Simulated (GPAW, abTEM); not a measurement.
# Does bonding show in the electron microscope? SnS2 monolayer, P on a S site

Question: image and diffraction simulations usually add up neutral spherical atoms. How large is the error for a SnS2 monolayer, P on a S site, in scanning-probe images and phase-contrast images?

The sheet lies in the middle of a cell with vacuum above and below. All numbers are calculated.

### 1. Relax the structure

The density hangs on the geometry, so the atoms are relaxed first, from slightly displaced sites so that no symmetry traps them, in the host's fixed cell.

Settings: GPAW 26.7.0, PBE, 400 eV, 1×1×1 k-points, Fermi–Dirac width 0.05 eV, spin-polarised, BFGS to 0.05 eV/Å.

```console
$ OMP_NUM_THREADS=1 mpirun -n 4 gpaw python run.py > gpaw.log
```

```text
BFGS:    0     -156.751530        0.554435
BFGS:    1     -156.800397        0.418022
BFGS:    2     -156.901051        0.208039
BFGS:    3     -156.908497        0.194873
...
BFGS:   11     -156.953748        0.066098
BFGS:   12     -156.954810        0.057429
BFGS:   13     -156.955278        0.042488
cell  11.1000 12.8172 12.1600  90.00 90.00 90.00
```

After 13 steps the energy has changed by -0.204 eV; the last force printed is 0.042 eV/Å. It took 24 min on 4 cores of Arm Neoverse N1 (shared host), peak memory 2.2 GiB.

Shortest distances after relaxation: S–Sn 2.541 Å, P–Sn 2.572 Å, P–S 3.540 Å, S–S 3.623 Å.

### 2. The all-electron density

Fast electrons feel the potential of the nuclei and of all the electrons, so the PAW density is rebuilt with its core regions. Subtracting spherical free atoms from the same code cancels the cores and leaves the deformation density Δρ, the part due to bonding.

Settings: PBE, 500 eV, 1×1×1 k-points, Fermi–Dirac width 0.05 eV, spin-polarised; supercell of 36 atoms.

```console
$ OMP_NUM_THREADS=1 mpirun -n 4 gpaw python run.py > gpaw.log
```

```text
|iter:   1|       0s | -163.195110 | +0.31 |       |  +3.5786|
|iter:   2|      13s | -162.604876 | -1.00 | -1.05 |  +3.4236|
|iter:   3|      25s | -159.449156 | -1.29 | -1.11 |  +2.3259|
...
|iter:  14|     160s | -158.556807c| -6.76 | -4.27c|  +0.9925|
|iter:  15|     172s | -158.556838c| -7.12 | -4.49c|  +0.9924|
|iter:  16|     180s | -158.556837c| -7.69c| -4.82c|  +0.9920|
```

```text
grid (120, 140, 126)  electrons 983.000  moved by bonding 8.357 e
deformation density beyond 0.5 A of the nuclei: max 0.147, min -0.110 e/A^3
```

Deformation density in a plane through the shortest contact of the P atom at the origin, in 0.01 e/Å³ (clipped at ±99); x from -1.6 to 4.2 Å, y from 2.4 down to -2.4 Å:

```text
 10  -1   0   .   .   2  -4   7  10   0   .   .  -2  -1  -1  -1
  5  -1  -7  -1   0  -6  -3   3   5   2   2   5   3   1  -1  -1
  1  -1  -2   0   2   1  -1   0   2   4   9  11   6   1  -1  -1
 -1   0   3  10  12   7   2   0   0   1   4   4   1  -1  -1   0
 -1   0   4  10  10   3   1   2   0  -4  -5  -4  -7  -4   1   3
 -1  -1   0   2   .  -4   2   8   4  -5   1   .  -1  -5   6   9
 -1  -1  -1   .   .   .   9  14   7  -2   .   .   .  -4   8  12
 -1  -1   0   0   .  -2   8  11   5  -5   1   .  -1  -6   4   7
 -1  -1   0  -1  -2  -2   2   3   1  -4  -6  -4  -6  -4   0   3
  0  -1  -1  -1  -2  -2  -1   0  -1   0   3   6   4   1   0   0
  0   0  -1  -1  -1  -1  -1  -1   0   2   8  12   9   4   1  -1
  0   0   0   0  -1  -1  -1  -1   0   1   3   4   1   5   6   0
  0   0   0   0   0   0  -1  -1  -1  -1  -4   .   .   6  11   3
```

Atoms in or within 0.15 Å of the plane: Sn (2.6, 0.0), P (0.0, 0.0) Å. Dots mark points within about 0.45 Å of a nucleus; large values next to them are atomic features.

Along the shortest contact from the P atom at the map's origin, P–Sn at 2.57 Å, Δρ is +0.12 e/Å³ at the midpoint and highest, +0.14, 1.02 Å from P (points within 0.5 Å of a nucleus left out): a bond charge, the mark of covalency, pulled towards P. At the midpoints of other shortest contacts it is +0.10 (Sn–S, 2.54 Å) e/Å³. Point values carry grid noise of about 0.01 e/Å³. The cell's moment is 0.99 μB; the largest inside an atomic sphere is 0.24 μB. The run needed 16 iterations, 4.5 min.

Atoms whose charge stands out: P36 -0.070, Sn7 +0.343, Sn11 +0.345, Sn8 +0.346, S31 -0.178, S16 -0.179 e; averages by element: Sn +0.368, S -0.189, P -0.070 e.

### 3. Scanning probe: integrated centre of mass and ABF

The integrated centre-of-mass signal follows the projected potential of a thin sample, so it responds to any shift of charge; annular bright field is given beside it. The probe is focused on the sheet.

Settings: abTEM 1.0.9, 60 kV, 2×1×1 cells, grid 160×92, 12 slices, atoms at rest, semi-angle 30 mrad, ABF 15–30 mrad, Gaussian source blur σ = 0.25 Å; iCOM in arbitrary units. Columns, named by their atoms per repeat: P (5.56, 7.49), S_1st (7.41, 8.55), S_2nd (9.27, 7.49), S_3rd (5.54, 11.75), Sn_far (11.10, 12.81), S_far (11.10, 2.14), void (0.56, 9.61) Å; 'void' is a point in the widest open channel, away from the defect; 1st, 2nd and so on count shells round it.

| column | iCOM − void, atoms | bonded | change (%) | ABF, atoms (%) | bonded (%) |
| --- | --- | --- | --- | --- | --- |
| P | 0.0113 | 0.0117 | +3.2 | 73.77 | 73.76 |
| S_1st | 0.0123 | 0.0123 | -0.6 | 73.91 | 73.91 |
| S_2nd | 0.0121 | 0.0119 | -1.8 | 73.66 | 73.67 |
| S_3rd | 0.0122 | 0.0120 | -1.4 | 73.94 | 73.94 |
| Sn_far | 0.0290 | 0.0297 | +2.3 | 69.93 | 69.89 |
| S_far | 0.0122 | 0.0120 | -1.8 | 73.94 | 73.94 |

Against the void, S_2nd changes by -1.8 % and P by +3.2 %. Screening by site charges alone doesn't account for these signs and sizes; the redistribution between atoms, bonds and voids matters as well. At these points the largest ABF change is 0.048 % of the beam. Time: 32 s.

### 4. Phase-contrast images through focus

Defocus sets how strongly, and with which sign, the lens passes each spatial frequency; bonding changes the potential mostly at the lowest ones. Defocus counts from the exit plane, 5.9 Å below the sheet's middle.

Settings: abTEM 1.0.9, 60 kV, 1×1×1 cells, grid 139×161, 12 slices, atoms at rest, Cs -8 μm, focal spread 40 Å, aperture 35 mrad; positive defocus is underfocus. Intensity relative to vacuum, independent atoms / with bonding. Columns, named by their atoms per repeat: P (5.56, 7.49), S_1st (7.41, 8.55), S_2nd (9.27, 7.49), S_3rd (5.54, 11.75), Sn_far (11.10, 12.81), S_far (11.10, 2.14), void (0.56, 9.61) Å; 'void' is a point in the widest open channel, away from the defect; 1st, 2nd and so on count shells round it.

```
defocus (Å)              P          S_1st          S_2nd          S_3rd         Sn_far           void
       -200  1.140 / 1.141  1.120 / 1.119  1.154 / 1.152  1.139 / 1.138  1.285 / 1.290  0.876 / 0.875
       -130  0.743 / 0.741  0.743 / 0.738  0.734 / 0.728  0.737 / 0.733  0.915 / 0.924  1.068 / 1.068
        -40  1.092 / 1.093  1.104 / 1.102  1.082 / 1.080  1.097 / 1.094  1.155 / 1.161  0.924 / 0.924
        130  0.934 / 0.936  0.924 / 0.929  0.924 / 0.928  0.907 / 0.910  0.776 / 0.767  1.062 / 1.063
        200  1.114 / 1.112  1.099 / 1.099  1.097 / 1.098  1.092 / 1.092  1.156 / 1.158  0.918 / 0.917
```

The largest change at any listed point, and its share of that image's contrast range (maximum minus minimum): 0.005 (1 %) at -200 Å, 0.009 (2 %) at -130 Å, 0.006 (3 %) at -40 Å, 0.009 (3 %) at 130 Å, 0.002 (1 %) at 200 Å.

### 5. Answer

Putting the DFT potential in place of independent atoms changes iCOM column contrast by -1.8 to +3.2 % and phase contrast by up to 3 % of its range. The bond at the defect, P–Sn, has Δρ = +0.12 e/Å³ at its midpoint, a covalent bond charge. Limits: the bonding term is static and added to Lobato atoms; no inelastic scattering; a small supercell, so defects interact, no magnetic field; a ferromagnetic start is the only order tried, and the real ground state may be antiferromagnetic or insulating.

[Outputs are excerpts: Python notices, other lines and further rows are left out; steps that failed or that the build refused (PBEsol, TPSS) are not shown.]

[Logs are printed without paths, hosts, clocks, repeated set-up lines and the standing remarks that a program may print on its own settings, such as how far it seeks lower states.]
